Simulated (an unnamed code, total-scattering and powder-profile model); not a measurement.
# What does this PDF say?

The sample is crystalline BeAl2Ge2. Simulated PDF in the usual small-box form: Gaussian pair peaks weighted by bi bj/⟨b⟩² (atomic numbers for X-rays), the baseline −4πρ₀r, resolution damping and a Fourier cut at Qmax. Settings: neutron weights, Uiso Ge 0.0096, Al 0.0147, Be 0.0185 Å², Qmax 35 Å⁻¹, Qdamp 0.006 Å⁻¹, Qbroad 0.017 Å⁻¹, δ₂ 1 Å², r up to 15.0 Å.

r (Å), G (Å⁻²) and a bar:
```
     0.90      -0.65 ############
     1.10      -0.79 ############
     1.20      -0.86 ###########
     1.40      -1.00 ###########
     1.50      -1.08 ###########
     1.70      -1.22 ##########
     1.80      -1.29 ##########
     2.00      -1.43 #########
     2.20      -1.40 #########
     2.30      -0.81 ###########
     2.50       3.10 #########################
     2.60       4.42 ##############################
     2.80       1.29 ###################
     3.00      -1.45 #########
     3.10      -1.37 ##########
     3.30       0.44 ################
     3.40       0.56 ################
     3.60      -1.22 ##########
     3.70      -1.31 ##########
     3.90       1.17 ###################
     4.10       0.39 ################
     4.20      -1.33 ##########
     4.40      -1.50 #########
     4.50      -0.19 ##############
     4.70       2.19 ######################
     4.80       2.15 ######################
     5.00      -0.51 #############
     5.20      -0.66 ############
     5.30      -0.37 #############
     5.50      -0.70 ############
     5.60      -0.91 ###########
     5.80      -1.81 ########
     6.00      -0.32 #############
     6.10       1.29 ###################
     6.30       1.60 ####################
     6.40       0.72 #################
     6.60      -0.44 #############
     6.70      -0.70 ############
     6.90       0.13 ###############
     7.10      -0.96 ###########
     7.20      -0.79 ############
     7.40       1.05 ##################
     7.50       1.50 ####################
     7.70       0.25 ###############
     7.90       2.49 #######################
     8.00       2.35 #######################
     8.20      -0.79 ############
     8.30      -0.82 ###########
     8.50      -0.50 #############
     8.60      -0.91 ###########
     8.80      -2.05 #######
     9.00      -2.25 ######
     9.10      -1.14 ##########
     9.30       0.79 #################
     9.40       0.76 #################
     9.60       0.08 ###############
     9.70       0.58 ################
     9.90       1.48 ####################
    10.10       2.08 ######################
    10.20       1.78 #####################
    10.40       0.44 ################
    10.50       0.83 #################
    10.70       0.80 #################
    10.90      -1.89 ########
    11.00      -2.44 ######
    11.20      -0.38 #############
    11.30      -0.38 #############
    11.50      -3.27 ###
    11.60      -4.06 
    11.80      -2.65 #####
```

Q: Which pairs make the first peaks, at what distances and how many?

| maximum (Å) | G (Å⁻²) | heaviest pairs near it |
| --- | --- | --- |
| 2.61 | 4.4 | Ge–Be 2.608 Å, 3 per Ge on average; Ge–Al 2.579 Å, 3 per Ge on average |
| 3.36 | 0.7 | Ge–Ge 3.369 Å, 3 per Ge on average; Al–Be 3.323 Å, 3 per Al on average |
| 3.98 | 1.7 | Ge–Ge 3.983 Å, 6 per Ge on average; Be–Be 3.983 Å, 6 per Be on average; Al–Al 3.983 Å, 6 per Al on average |

Weights bi bj/⟨b⟩² an atom pair: Ge–Ge 1.74, Ge–Al 0.73, Ge–Be 1.65, Al–Al 0.31, Al–Be 0.70, Be–Be 1.57.

Further pairs under 3.3 Å, not among the heaviest above: Ge–Al 2.749 Å, 1 per Ge; Al–Al 2.791 Å, 3 per Al.

Some elements scatter nearly alike (Ge and Be), so their split among the neighbours comes from the model, not from G(r).

Below the shortest distance G follows −4πρ₀r with ρ₀ = 0.0571 Å⁻³, a slope of -0.717 Å⁻³. The cut at Qmax adds ripples of period 2π/Qmax = 0.18 Å.

The structure:

Space group P-3m1 (no. 164), a = 3.9829 Å, c = 6.3784 Å.

```
site  atom    x    y       z
  2d    Ge  1/3  2/3  0.1931
  2d    Al  1/3  2/3  0.6240
  1a    Be    0    0       0
```

The structure is made up (other elements in a known structure type) and was relaxed with DFT (PBE) in that symmetry; it need not be stable.

Measured cost: 7 s on 4 threads of Arm Neoverse V2, shared host (unnamed code, cell relaxation, PBE, BeAl2Ge2, 5 atoms, k-mesh 8×8×4, cutoff 420 eV).

[Logs are printed without paths, hosts, clocks, repeated set-up lines and the standing remarks that a program may print on its own settings, such as how far it seeks lower states.]

[A formula made up here can match a known compound.]
